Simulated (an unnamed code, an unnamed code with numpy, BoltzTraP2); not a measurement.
## Band extrema and thermoelectric coefficients of ZrC (invented, zincblende type)

How do electrons and holes move in ZrC (invented, zincblende type)? Find the band edges, their curvature and the transport coefficients against doping.

Main program and level: unnamed code; DFT PBE, scalar-relativistic, plane waves, PAW.

### Step 1. The structure

The structure is cubic, space group F-43m (No. 216). The conventional cell has a = 5.681 Å, b = 5.681 Å, c = 5.681 Å, α = 90.00°, β = 90.00°, γ = 90.00°. Nearest to Zr lie 4 C at 2.46 Å. C has 4 Zr at 2.46 Å nearest. Farther neighbours are not listed.

Structure file:

```cif
data_structure
_symmetry_space_group_name_H-M 'F-43m'
_symmetry_Int_Tables_number 216
_cell_length_a 5.6811
_cell_length_b 5.6811
_cell_length_c 5.6811
_cell_angle_alpha 90.000
_cell_angle_beta 90.000
_cell_angle_gamma 90.000
_cell_volume 183.36
loop_
_atom_site_label
_atom_site_type_symbol
_atom_site_symmetry_multiplicity
_atom_site_Wyckoff_symbol
_atom_site_fract_x
_atom_site_fract_y
_atom_site_fract_z
_atom_site_occupancy
Zr1 Zr 4 a 0.00000 0.00000 0.00000 1
C1 C 4 c 0.25000 0.25000 0.25000 1
```

### Step 2. A first look on a coarse mesh

A cheap first run: it tells metal from semiconductor and sets the mesh and the occupations of what follows.

input.yaml

```yaml
crystal:
  lattice:
    - [0.0, 2.84056, 2.84056]
    - [2.84056, 0.0, 2.84056]
    - [2.84056, 2.84056, 0.0]
  atoms:
    - { symbol: Zr, position: [0.0, 0.0, 0.0] }
    - { symbol: C, position: [0.75, 0.75, 0.75] }
kpoints:
  mp_grid: { grid: [6, 6, 6] }
hamiltonian:
  xc: pbe
scf:
  occupations: { method: gaussian, width: 0.1 }
output:
  forces: true
  stress: true
  eigenvalues: true
```

Run with:

```bash
$ dft run input.yaml --threads 2 --pin off --max-ram 5120MiB --backend cpu --events-out ev --progress --plain --runs-dir out
```

Planned after this: rough relaxation; relaxation; tighter thresholds; bands over the whole zone; search between mesh points; effective masses; transport from the interpolated bands; boltzTraP2; transport again, with the gap or the interpolation changed.

**Question.** What will these runs give for the conduction-band minimum?

ZrC (invented, zincblende type) has an indirect gap of 0.48 eV at this level, from X to k = (0.09, -0.56, -0.35), with conductivity masses of 0.38 mₑ (from the curvature) for electrons and 1.1 mₑ (thermal average) for holes. The thermal electron mass at 300 K is 0.60 mₑ, far from the curvature value, so the band is not a simple parabola over kT or further valleys take part. The conduction valley is strongly anisotropic: its heaviest mass is 57 times its lightest. A second conduction valley lies only 0.126 eV higher and fills at high doping or temperature.

| Item | Value |
| --- | --- |
| gap | 0.481 eV, indirect |
| valence-band maximum | X |
| conduction-band minimum | k = (0.09, -0.56, -0.35) |
| electron masses (mₑ) | 0.2, 0.365, 11.4 |
| electron valleys | 24 |
| hole valleys | 3 |
| hole masses along [100], from the top branch down (mₑ) | 0.574, 0.574 |
| hole masses along [111], from the top branch down (mₑ) | 0.984, 0.821 |
| Seebeck coefficient at 300 K, n-type 1e19 cm⁻³ (x, y, z) | -529, -529, -529 µV/K |
| Seebeck coefficient at 300 K, p-type 1e19 cm⁻³ (x, y, z) | 586, 586, 586 µV/K |

The valence top is 2-fold degenerate, so holes have several branches whose masses depend on direction. At 1e20 cm⁻³ and 300 K the power factor over τ is larger for electrons, by a factor of 1.3; equal relaxation times are assumed, which favours heavy bands. At low doping and high temperature, carriers excited across this gap cut the Seebeck coefficient and raise the Lorenz number. BoltzTraP2 and the finer own interpolation differ by 1 µV/K in the median over 11 shared points, 3 at most. Semilocal functionals usually give gaps that are too small, and light masses that are too light along with them. Spin–orbit coupling is left out, which can shift and split bands of the heavier elements. The structure was built on a prototype and is not known to exist; its stability against other structures was not tested.

Wall times in the study that this comes from, which may hold more runs than are used here (PBE, ZrC, 2 atoms), all on 2 threads of Arm Neoverse V2, shared host:

| program | run | k-mesh | cutoff | dense mesh | runs | wall time |
| --- | --- | --- | --- | --- | --- | --- |
| unnamed code | SCF | 6×6×6 | 420 eV | – | 1 | 0.52 s |
| unnamed code | cell relaxation | 6×6×6 | 420 eV | – | 1 | 3.4 s |
| unnamed code | cell relaxation | 12×12×12 | 420 eV | – | 2 | 3.1 to 6 s each |
| unnamed code | SCF, dense-mesh levels and bands, from a saved state | 12×12×12 | 420 eV | 22×22×22 | 1 | 6.4 s |
| unnamed code | SCF and states at listed k-points, from a saved state | 12×12×12 | 420 eV | – | 3 | 2.5 to 4.6 s each |
| BoltzTraP2 | BoltzTraP2 interpolation and integration | – | – | 22×22×22 | 1 | 5.6 s |

[Launcher and loader lines and one remark on files are left out of these logs.]

[Logs are printed without paths, hosts, clocks, repeated set-up lines and the standing remarks that a program may print on its own settings, such as how far it seeks lower states.]

[Hosts, paths, dates, database ids (printed as entryN), source tags and the programs' standing remarks are cut or masked in the printed files.]
